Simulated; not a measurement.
# Simulated STM of Fe monolayer on Pt(111), started antiferromagnetic

Wanted: filled- and empty-state images of Fe monolayer on Pt(111), started antiferromagnetic.

Calculated with an electronic-structure code; plane-wave DFT, PBE, built-in PAW, in the first sound run; inputs show where later runs differ.

Report form: the programs' logs are mostly left out.

In doubt: warnings of the run leave room for a lower electronic state, so energies may not be the lowest and differences between runs may mislead.

**1. The structure**

The cell holds 10 atoms: 8 Pt and 2 Fe. Its edges and angles: a = 5.544 Å, b = 2.772 Å, c = 26.013 Å, α = 90.0°, β = 90.0°, γ = 60.0°. Vacuum lies along c.

**2. Relaxation**

The structure is relaxed first, because levels and dipoles at a surface follow the positions of the outer atoms.

Input file input.yaml:

```yaml
crystal:
  lattice:
    - [5.5437171645, 0.0, 0.0]
    - [1.3859292911, 2.4004999479, 0.0]
    - [0.0, 0.0, 26.012913167]
  atoms:
    - { symbol: Pt, position: [0.33333333, 0.66666667, 0.3267607878] }
    - { symbol: Pt, position: [0.83333333, 0.66666667, 0.3267607878] }
    - { symbol: Pt, position: [0.0, 0.0, 0.4137642326] }
    - { symbol: Pt, position: [0.5, 0.0, 0.4137642326] }
    - { symbol: Pt, position: [0.16666667, 0.33333333, 0.5007676775] }
    - { symbol: Pt, position: [0.66666667, 0.33333333, 0.5007676775] }
    - { symbol: Pt, position: [0.33333333, 0.66666667, 0.5877711223] }
    - { symbol: Pt, position: [0.83333333, 0.66666667, 0.5877711223] }
    - { symbol: Fe, position: [0.0, 0.0, 0.6732392122], spin: 3.0 }
    - { symbol: Fe, position: [0.5, 0.0, 0.6732392122], spin: -3.0 }
magnetization:
  spin_polarized: true
kpoints:
  mp_grid: { grid: [6, 11, 1] }
hamiltonian:
  xc: pbe
scf:
  occupations: { method: fermi_dirac, width: 0.1 }
  convergence: { dr2_threshold: 1.0e-08 }
efield:
  axis: 3
  dipole_correction: true
  ramp_position: 0.97
  ramp_width: 0.06
relax:
  f_tol: 0.015
  max_steps: 90
  constraints: [{ sites: [0, 1, 2, 3] }]
output:
  write_potential: true
  write_density: true
  volumetric_format: npy
```

Command:

```console
> dft run input.yaml --threads 4 --pin off --max-ram 12288MiB --backend cpu --events-out ev --progress --plain --runs-dir out
```

Run time: 8.2 min. Hardware: 4 threads of Arm Neoverse V1, shared host; peak memory 2.2 GiB; 32 min of CPU time.

Step by step:

| step | energy less that of the first step (eV) | largest force component (eV/Å) |
| --- | --- | --- |
| 1 | 0.0000 | 1.4987 |
| 2 | -0.2592 | 0.3042 |
| 3 | -0.2733 | 0.0407 |
| 4 | -0.2737 | 0.0071 |

The atoms that moved most (Å):

| atom | dx | dy | dz | length |
| --- | --- | --- | --- | --- |
| Pt7 | -0.015 | 0.009 | 0.196 | 0.197 |
| Pt8 | -0.015 | 0.009 | 0.196 | 0.197 |
| Pt5 | -0.009 | 0.003 | 0.073 | 0.073 |
| Pt6 | -0.009 | 0.003 | 0.073 | 0.073 |
| Fe10 | 0.023 | -0.012 | 0.017 | 0.031 |
| Fe9 | 0.023 | -0.012 | 0.017 | 0.031 |

This step gave:

```
energy at zero smearing        : -109141.9322 eV
work function, upper face      : 4.651 eV
work function, lower face      : 5.694 eV
dipole along the normal        : 0.07674 e·Å
step between the vacuum levels : -1.043 eV
```

Site moment by atom:

| atom | site moment (μB) |
| --- | --- |
| Pt1 | -0.01 |
| Pt2 | 0.01 |
| Pt3 | 0.01 |
| Pt4 | -0.01 |
| Pt5 | 0.04 |
| Pt6 | -0.04 |
| Pt7 | -0.04 |
| Pt8 | 0.04 |
| Fe9 | 2.94 |
| Fe10 | -2.94 |

The relaxation took 4 steps and lowered the energy by 0.27 eV; the largest force on the free atoms ends at 0.0071 eV/Å.

The work function of the upper face is 4.65 eV.

**3. Band densities for the images**

This step: plane-wave DFT, PBE, built-in PAW; Tersoff-Hamann images.

In the Tersoff-Hamann model the current follows the density of the states between the Fermi level and the bias, at the tip's place. That density is a faint tail, so the mesh is dense, empty bands are added and converged tightly, and narrow windows give the spectrum.

Input file input.yaml:

```yaml
crystal:
  lattice:
    - [5.5437171645, 0.0, 0.0]
    - [1.3859292911, 2.4004999479, 0.0]
    - [0.0, 0.0, 26.012913167]
  atoms:
    - { symbol: Pt, position: [0.33333333, 0.66666667, 0.3267607878] }
    - { symbol: Pt, position: [0.83333333, 0.66666667, 0.3267607878] }
    - { symbol: Pt, position: [0.0, 0.0, 0.4137642326] }
    - { symbol: Pt, position: [0.5, 0.0, 0.4137642326] }
    - { symbol: Pt, position: [0.164812302, 0.3345647951, 0.503558223] }
    - { symbol: Pt, position: [0.6648123018, 0.3345647953, 0.5035582229] }
    - { symbol: Pt, position: [0.3296001121, 0.6705399358, 0.5952992897] }
    - { symbol: Pt, position: [0.8296001116, 0.6705399365, 0.5952992895] }
    - { symbol: Fe, position: [0.0054256668, -0.005029961, 0.6739044969], spin: 3.0 }
    - { symbol: Fe, position: [0.505425668, -0.0050299627, 0.6739044972], spin: -3.0 }
magnetization:
  spin_polarized: true
kpoints:
  mp_grid: { grid: [12, 24, 1] }
hamiltonian:
  xc: pbe
scf:
  occupations: { method: fermi_dirac, width: 0.05 }
  convergence: { dr2_threshold: 1.0e-09 }
  n_extra_bands: 22
efield:
  axis: 3
  dipole_correction: true
  ramp_position: 0.97
  ramp_width: 0.06
output:
  band_densities:
    - { e_range: [-0.1, 0] }
    - { e_range: [-0.5, 0] }
    - { e_range: [-1.0, 0] }
    - { e_range: [0, 0.1] }
    - { e_range: [0, 0.5] }
    - { e_range: [0, 1.0] }
    - { e_range: [-2.0, -1.8] }
    - { e_range: [-1.8, -1.6] }
    - { e_range: [-1.6, -1.4] }
    - { e_range: [-1.4, -1.2] }
    - { e_range: [-1.2, -1.0] }
    - { e_range: [-1.0, -0.8] }
    - { e_range: [-0.8, -0.6] }
    - { e_range: [-0.6, -0.4] }
    - { e_range: [-0.4, -0.2] }
    - { e_range: [-0.2, 0.0] }
    - { e_range: [0.0, 0.2] }
    - { e_range: [0.2, 0.4] }
    - { e_range: [0.4, 0.6] }
    - { e_range: [0.6, 0.8] }
    - { e_range: [0.8, 1.0] }
    - { e_range: [1.0, 1.2] }
    - { e_range: [1.2, 1.4] }
    - { e_range: [1.4, 1.6] }
    - { e_range: [1.6, 1.8] }
    - { e_range: [1.8, 2.0] }
  band_residual_tolerance: 0.0001
  dos: { projected: true, e_range: [-5, 4] }
  write_potential: true
  write_density: true
  volumetric_format: npy
```

It took 14 min on 4 threads; peak memory 9.5 GiB; 56 min of CPU time.

This step gave:

```yaml
energy_at_zero_smearing: -109141.9030 eV
work_function_upper_face: 4.661 eV
work_function_lower_face: 5.710 eV
dipole_along_the_normal: 0.07714 e·Å
decay_constant_at_minus_0p1_v: 1.225 Å⁻¹
decay_constant_at_minus_0p5_v: 1.164 Å⁻¹
decay_constant_at_minus_1_v: 1.187 Å⁻¹
decay_constant_at_plus_0p1_v: 1.160 Å⁻¹
decay_constant_at_plus_0p5_v: 1.098 Å⁻¹
decay_constant_at_plus_1_v: 1.059 Å⁻¹
step_between_the_vacuum_levels: -1.049 eV
```

Tip height over the top atom over a1 and a2. Constant current at the density 1.510e-05 e/Å^3, sample bias +0.1 V.

Values in Å, 12 rows by 16 columns, each cell a mean:
```
3.476 3.479 3.489 3.500 3.508 3.505 3.496 3.484 3.476 3.479 3.489 3.500 3.508 3.505 3.496 3.484
3.483 3.481 3.488 3.501 3.513 3.515 3.508 3.496 3.483 3.481 3.488 3.501 3.513 3.515 3.508 3.496
3.494 3.487 3.490 3.501 3.515 3.522 3.519 3.508 3.494 3.487 3.490 3.501 3.515 3.522 3.519 3.508
3.505 3.495 3.494 3.501 3.515 3.525 3.526 3.520 3.505 3.495 3.494 3.501 3.515 3.525 3.526 3.520
3.514 3.503 3.497 3.499 3.511 3.522 3.528 3.525 3.514 3.503 3.497 3.499 3.511 3.522 3.528 3.525
3.518 3.508 3.499 3.498 3.505 3.516 3.524 3.525 3.518 3.508 3.499 3.498 3.505 3.516 3.524 3.525
3.517 3.510 3.501 3.495 3.498 3.506 3.514 3.518 3.517 3.510 3.501 3.495 3.498 3.506 3.514 3.518
3.511 3.508 3.501 3.494 3.492 3.495 3.502 3.508 3.511 3.508 3.501 3.494 3.492 3.495 3.502 3.508
3.501 3.503 3.500 3.494 3.489 3.488 3.490 3.495 3.501 3.503 3.500 3.494 3.489 3.488 3.490 3.495
3.489 3.494 3.497 3.495 3.489 3.484 3.481 3.483 3.489 3.494 3.497 3.495 3.489 3.484 3.481 3.483
3.480 3.487 3.494 3.497 3.493 3.487 3.479 3.476 3.480 3.487 3.494 3.497 3.493 3.487 3.479 3.476
3.474 3.481 3.491 3.499 3.500 3.494 3.484 3.476 3.474 3.481 3.491 3.499 3.500 3.494 3.484 3.476
```
Columns: a1 from 0 to 0.95; rows upwards: a2 from 0 to 0.95.

Tip height over the top atom over a1 and a2. Constant current at the density 5.744e-05 e/Å^3, sample bias +0.5 V.

Ten even steps from '0' (3.482 Å) to '9' (3.514 Å):
```
00245665310024566531
00145776420014577642
21235787532123578753
32245788753224578875
43345799864334579986
54445799975444579997
75455799987545579998
86555789998655578999
87655689998765568999
98665678999866567899
88765667888876566788
88765556778876555677
77765555567776555556
56665544455666554445
45665543334566554333
34565542223456554222
23455542112345554211
02455543100245554310
01355653100135565310
00245654200024565420
```
Columns: a1 from 0 to 0.95; rows upwards: a2 from 0 to 0.95.

Tip height over the top atom over a1 and a2. Constant current at the density 2.447e-04 e/Å^3, sample bias +1 V, tip polarisation 0.4 along the up spin.

Ten even steps from '_' (3.42 Å) to '@' (3.57 Å):
```
____..::--++**##%%@@@@@@@@##**==--::..__
____..::--++**##%%@@@@@@@@%%**++--::..__
____..::--++**##%%@@@@@@@@%%**++--::..__
____..::--++**##%%@@@@@@@@%%**++--::..__
____..::--++**##%%@@@@@@%%##**++--::..__
____..::--++**##%%@@@@@@%%##**++--::..__
____..::--++**##%%@@@@@@%%##**++--::..__
____..::--++**##%%@@@@@@%%##**++--::..__
____..::--++**##%%@@@@@@%%##**==--::..__
______::--++**##%%@@@@@@%%##**==--::..__
______::--++**##%%@@@@@@%%##**==--::..__
______::--++**##%%@@@@@@%%##**==--::..__
______::--++**##%%@@@@@@%%##**==--::..__
______::--++**##%%@@@@@@%%##**==--::..__
____..::--++**##%%@@@@@@%%##**==--::..__
____..::--++**##@@@@@@@@%%##**==--::..__
____..::--++**##@@@@@@@@%%##**==--::..__
____..::--++**##@@@@@@@@%%##**==--::..__
____..::--++**##@@@@@@@@%%##**==--::..__
____..::--++**##@@@@@@@@@@##**==--::..__
```
Columns: a1 from 0 to 0.95; rows upwards: a2 from 0 to 0.95.

Tip height over the top atom over a1 and a2. Constant current at the density 1.206e-05 e/Å^3, sample bias -0.1 V, tip polarisation 0.4 along the up spin.

Values in Å, 12 rows by 16 columns, each cell a mean:
```
3.56 3.56 3.55 3.54 3.51 3.49 3.45 3.43 3.41 3.42 3.44 3.46 3.50 3.52 3.54 3.55
3.55 3.55 3.55 3.55 3.53 3.50 3.48 3.45 3.43 3.42 3.44 3.46 3.49 3.51 3.53 3.54
3.54 3.55 3.55 3.55 3.53 3.52 3.49 3.47 3.44 3.44 3.44 3.46 3.48 3.50 3.52 3.53
3.53 3.53 3.54 3.54 3.53 3.52 3.51 3.49 3.47 3.46 3.46 3.47 3.48 3.50 3.51 3.52
3.52 3.52 3.53 3.53 3.52 3.52 3.51 3.50 3.48 3.47 3.47 3.48 3.49 3.50 3.51 3.52
3.52 3.51 3.51 3.51 3.51 3.51 3.50 3.50 3.49 3.49 3.49 3.49 3.50 3.51 3.51 3.52
3.52 3.51 3.50 3.50 3.49 3.49 3.48 3.49 3.49 3.49 3.50 3.50 3.51 3.52 3.52 3.52
3.52 3.51 3.50 3.49 3.47 3.47 3.47 3.47 3.48 3.49 3.50 3.51 3.52 3.53 3.53 3.53
3.53 3.52 3.51 3.49 3.47 3.45 3.45 3.45 3.46 3.48 3.49 3.51 3.52 3.53 3.54 3.54
3.55 3.53 3.52 3.50 3.47 3.45 3.43 3.43 3.44 3.46 3.48 3.50 3.52 3.54 3.55 3.55
3.55 3.55 3.53 3.51 3.48 3.45 3.43 3.41 3.42 3.44 3.46 3.49 3.52 3.53 3.55 3.55
3.56 3.55 3.54 3.53 3.50 3.46 3.44 3.41 3.41 3.42 3.45 3.48 3.51 3.53 3.54 3.55
```
Columns: a1 from 0 to 0.95; rows upwards: a2 from 0 to 0.95.

Density over a1 and a2. Constant height 3.5 Å over the top atom, sample bias -1 V, tip polarisation 0.4 along the up spin.

Ten even steps from '_' (1.42 × 1e-4 e/Å³) to '@' (1.96 × 1e-4 e/Å³):
```
@@@@@@%%**++--::..________..--==**##%%@@
@@@@@@%%**++--::..________..--==**##%%@@
@@@@@@%%##++==::..________..--==++##%%@@
@@@@@@%%##++==::..________..--==++**%%%%
@@@@%%%%##++==--....____....--==++**##%%
%%%%%%%%**++==--::..____..::--==++**##%%
%%%%%%##**++==--::........::--==++**##%%
%%%%%%##**++==--::........::--==++**##%%
%%%%####**++==--::........::--==++**##%%
%%%%####**++--::::......::::--++****##%%
%%%%##**++==--::........::::==++**####%%
%%%%##**++==--::........::--==++**##%%%%
%%%%##**++==--::........::--==++**##%%%%
%%%%##**++==--::..____..::--==++**##%%%%
@@%%##**++==--::..____....::==++**%%%%@@
@@%%%%##++==--....______..::==++##%%@@@@
@@@@%%##++==--..________..::==++**%%@@@@
@@@@%%##**==--..________..::--++**%%@@@@
@@@@%%##**==--::________..::--++**%%@@@@
@@@@@@%%**++--::..________::--++**##%%@@
```
Columns: a1 from 0 to 0.95; rows upwards: a2 from 0 to 0.95.

The local density of states 4 A over the top atom by energy, zero at the Fermi level; values in e/(Å³ eV):

| energy (eV) | mean over the cell | over the first top atom | over the second top atom | over Fe (atom 9) | over Pt (atom 7) |
| --- | --- | --- | --- | --- | --- |
| -1.90 | 9.1e-6 | 8.9e-6 | 8.9e-6 | 8.9e-6 | 9.1e-6 |
| -1.70 | 1.7e-5 | 1.7e-5 | 1.7e-5 | 1.7e-5 | 1.7e-5 |
| -1.50 | 1.8e-5 | 1.8e-5 | 1.8e-5 | 1.8e-5 | 1.8e-5 |
| -1.30 | 3.5e-5 | 3.5e-5 | 3.5e-5 | 3.5e-5 | 3.4e-5 |
| -1.10 | 3.7e-5 | 3.8e-5 | 3.8e-5 | 3.8e-5 | 3.7e-5 |
| -0.90 | 6.2e-5 | 6.3e-5 | 6.3e-5 | 6.3e-5 | 6.2e-5 |
| -0.70 | 4.7e-5 | 4.8e-5 | 4.8e-5 | 4.8e-5 | 4.7e-5 |
| -0.50 | 5.4e-5 | 5.4e-5 | 5.4e-5 | 5.4e-5 | 5.5e-5 |
| -0.30 | 4.8e-5 | 4.8e-5 | 4.8e-5 | 4.8e-5 | 4.8e-5 |
| -0.10 | 4.7e-5 | 4.7e-5 | 4.7e-5 | 4.7e-5 | 4.7e-5 |
| -0.05 | 3.6e-5 | 3.5e-5 | 3.5e-5 | 3.5e-5 | 3.6e-5 |
| 0.05 | 4.7e-5 | 4.6e-5 | 4.6e-5 | 4.6e-5 | 4.9e-5 |
| 0.10 | 3.3e-5 | 3.1e-5 | 3.1e-5 | 3.1e-5 | 3.4e-5 |
| 0.30 | 3.0e-5 | 2.9e-5 | 2.9e-5 | 2.9e-5 | 3.0e-5 |
| 0.50 | 1.4e-4 | 1.4e-4 | 1.4e-4 | 1.4e-4 | 1.4e-4 |
| 0.70 | 1.4e-4 | 1.4e-4 | 1.4e-4 | 1.4e-4 | 1.4e-4 |
| 0.90 | 8.7e-5 | 9.0e-5 | 9.0e-5 | 9.0e-5 | 8.7e-5 |
| 1.10 | 1.0e-4 | 1.0e-4 | 1.0e-4 | 1.0e-4 | 1.0e-4 |
| 1.30 | 1.0e-4 | 1.0e-4 | 1.0e-4 | 1.0e-4 | 1.0e-4 |
| 1.50 | 2.0e-4 | 2.1e-4 | 2.1e-4 | 2.1e-4 | 2.0e-4 |
| 1.70 | 8.0e-5 | 8.1e-5 | 8.1e-5 | 8.1e-5 | 7.9e-5 |
| 1.90 | 2.7e-4 | 2.7e-4 | 2.7e-4 | 2.7e-4 | 2.6e-4 |

The spin polarisation of the vacuum states at 4 A by energy, zero at the Fermi level:

| energy (eV) | mean over the cell | over the first top atom | over the second top atom | over Fe (atom 9) | over Pt (atom 7) |
| --- | --- | --- | --- | --- | --- |
| -1.90 | 8.3e-8 | 0.119 | -0.119 | 0.119 | 0.0560 |
| -1.70 | 1.5e-7 | 0.224 | -0.224 | 0.224 | -0.125 |
| -1.50 | -1.6e-7 | 0.299 | -0.299 | 0.299 | -0.219 |
| -1.30 | -2.5e-7 | 0.506 | -0.506 | 0.506 | -0.270 |
| -1.10 | -2.1e-7 | 0.422 | -0.422 | 0.422 | -0.175 |
| -0.90 | 2.5e-7 | 0.445 | -0.445 | 0.445 | -0.162 |
| -0.70 | 9.7e-8 | 0.381 | -0.381 | 0.381 | -0.138 |
| -0.50 | 2.8e-7 | 0.279 | -0.279 | 0.279 | -0.0601 |
| -0.30 | -6.3e-8 | 0.236 | -0.236 | 0.236 | -0.0760 |
| -0.10 | 2.0e-7 | 0.312 | -0.312 | 0.312 | -0.0222 |
| -0.05 | 7.6e-8 | 0.382 | -0.382 | 0.382 | 0.0219 |
| 0.05 | 7.4e-7 | 0.205 | -0.205 | 0.205 | 0.158 |
| 0.10 | 6.6e-7 | 0.165 | -0.165 | 0.165 | 0.188 |
| 0.30 | -1.8e-7 | -0.0803 | 0.0803 | -0.0803 | 0.0423 |
| 0.50 | 4.6e-7 | -0.319 | 0.319 | -0.319 | 0.102 |
| 0.70 | 1.1e-6 | -0.463 | 0.463 | -0.463 | 0.207 |
| 0.90 | -1.2e-7 | -0.265 | 0.265 | -0.265 | 0.111 |
| 1.10 | -8.5e-7 | -0.107 | 0.107 | -0.107 | 0.155 |
| 1.30 | -7.5e-8 | -0.0925 | 0.0925 | -0.0925 | 0.0877 |
| 1.50 | -5.3e-8 | -0.106 | 0.106 | -0.106 | 0.0528 |
| 1.70 | 4.7e-7 | -0.0110 | 0.0110 | -0.0110 | -0.00126 |
| 1.90 | 3.2e-7 | 0.0151 | -0.0151 | 0.0151 | -0.0129 |

States from 0 to 0.5 eV. Table of planar mean of the window's density by height over the top atom:

| height over the top atom (Å) | planar mean of the window's density (e/Å³) |
| --- | --- |
| 1.50 | 0.00491 |
| 1.75 | 0.00281 |
| 2.00 | 0.00159 |
| 2.25 | 9.1e-4 |
| 2.50 | 5.2e-4 |
| 2.75 | 3.0e-4 |
| 3.00 | 1.7e-4 |
| 3.25 | 9.9e-5 |
| 3.50 | 5.7e-5 |
| 3.75 | 3.3e-5 |
| 4.00 | 1.9e-5 |
| 4.25 | 1.1e-5 |
| 4.50 | 6.4e-6 |
| 4.75 | 3.7e-6 |
| 5.00 | 2.1e-6 |
| 5.25 | 1.2e-6 |
| 5.50 | 7.0e-7 |
| 5.75 | 4.0e-7 |
| 6.00 | 2.3e-7 |
| 6.25 | 1.3e-7 |
| 6.50 | 7.6e-8 |
| 6.75 | 4.4e-8 |

Projected DOS per atom over height of the atomic layer and energy from the Fermi level. Layers: Pt2 Pt2 Pt2 Pt2 Fe2 from below.

Ten even steps from '_' (0.11 states/eV) to '@' (3.51 states/eV), each cell a mean:
```
__________
__________
__________
__________
__________
__________
________..
________**
........%%
==++--::**
++++--::==
==----::::
==------::
++--==--::
==::======
==::--==++
**======@@
**==++--++
==++====::
--==++==::
..::::--__
::----==..
```
Columns: height of the atomic layer (Å) from 8.5 to 17.5 (not evenly spaced); rows upwards: energy from the Fermi level (eV) from -4.97 to 3.92.

Site moment by atom:

| atom | site moment (μB) |
| --- | --- |
| Pt1 | -0.01 |
| Pt2 | 0.01 |
| Pt3 | 0.01 |
| Pt4 | -0.01 |
| Pt5 | 0.04 |
| Pt6 | -0.04 |
| Pt7 | -0.04 |
| Pt8 | 0.04 |
| Fe9 | 2.95 |
| Fe10 | -2.95 |

Spin density in the ca plane at fractional y = 0.000, with atoms of Pt and Fe within 0.2 Å of it.

Ten even steps from '0' (-5.8 e/Å³) to '9' (6.2 e/Å³), each cell a mean:
```
44444444444444444444444567654444444444444444
44444444444444444444444455544444444444444444
44444444444444444444444444444444444444444444
44444444444444444444444444444444444444444444
44444444444444444444444444444444444444444444
44444444444444444444444444444444444444444444
44444444444444444444444421344444444444444444
44444444444444444444444420244444444444444444
44444444444444444444444443444444444444444444
44444444444444444444444444444444444444444444
44444444444444444444444444444444444444444444
44444444444444444444444444444444444444444444
44444444444444444444444455444444444444444444
44444444444444444444444556554444444444444444
44444444444444444444444579654444444444444444
```
Columns run along c (16.0 Å, from fractional 0.33 to 0.94 of the cell), rows up along a (5.5 Å). Atoms in or near the plane, at fractional coordinates: Pt at (0.41, 0.00), Pt at (0.41, 0.50), Fe at (0.67, 0.01), Fe at (0.67, 0.51).

Band density in the ca plane at fractional y = 0.000, with atoms of Pt and Fe within 0.2 Å of it.

Ten steps, logarithmic in the rise over the least value, from '0' (0.00 Å⁻³) to '9' (0.32 Å⁻³), each cell a mean:
```
00014667641000000000001378621000000000000000
22103565520122100011111245421000000000000000
43211233210233310023310112211000000000000000
44310011001234421124320011211000000000000000
33211233210234320123310122221000000000000000
22103566520122110012110256421000000000000000
00014667641000000000000379731000000000000000
00014677641000000000000389721000000000000000
11013666631011000001101367521000000000000000
33201444310123210012211123321000000000000000
44310111100234320124320012211000000000000000
44310121100234421124320012211000000000000000
32202444310133210022210134321000000000000000
11014666631011000001100267631000000000000000
00014677641000000000000389721000000000000000
```
Columns run along c (16.0 Å, from fractional 0.33 to 0.94 of the cell), rows up along a (5.5 Å). Atoms in or near the plane, at fractional coordinates: Pt at (0.41, 0.00), Pt at (0.41, 0.50), Fe at (0.67, 0.01), Fe at (0.67, 0.51).

(Part 1 of 2 ends here.)

[Logs are printed without paths, hosts, clocks, repeated set-up lines and the standing remarks that a program may print on its own settings, such as how far it seeks lower states.]

[Hosts, paths, dates, database ids (printed as entryN), source tags and the programs' standing remarks are cut or masked in the printed files.]
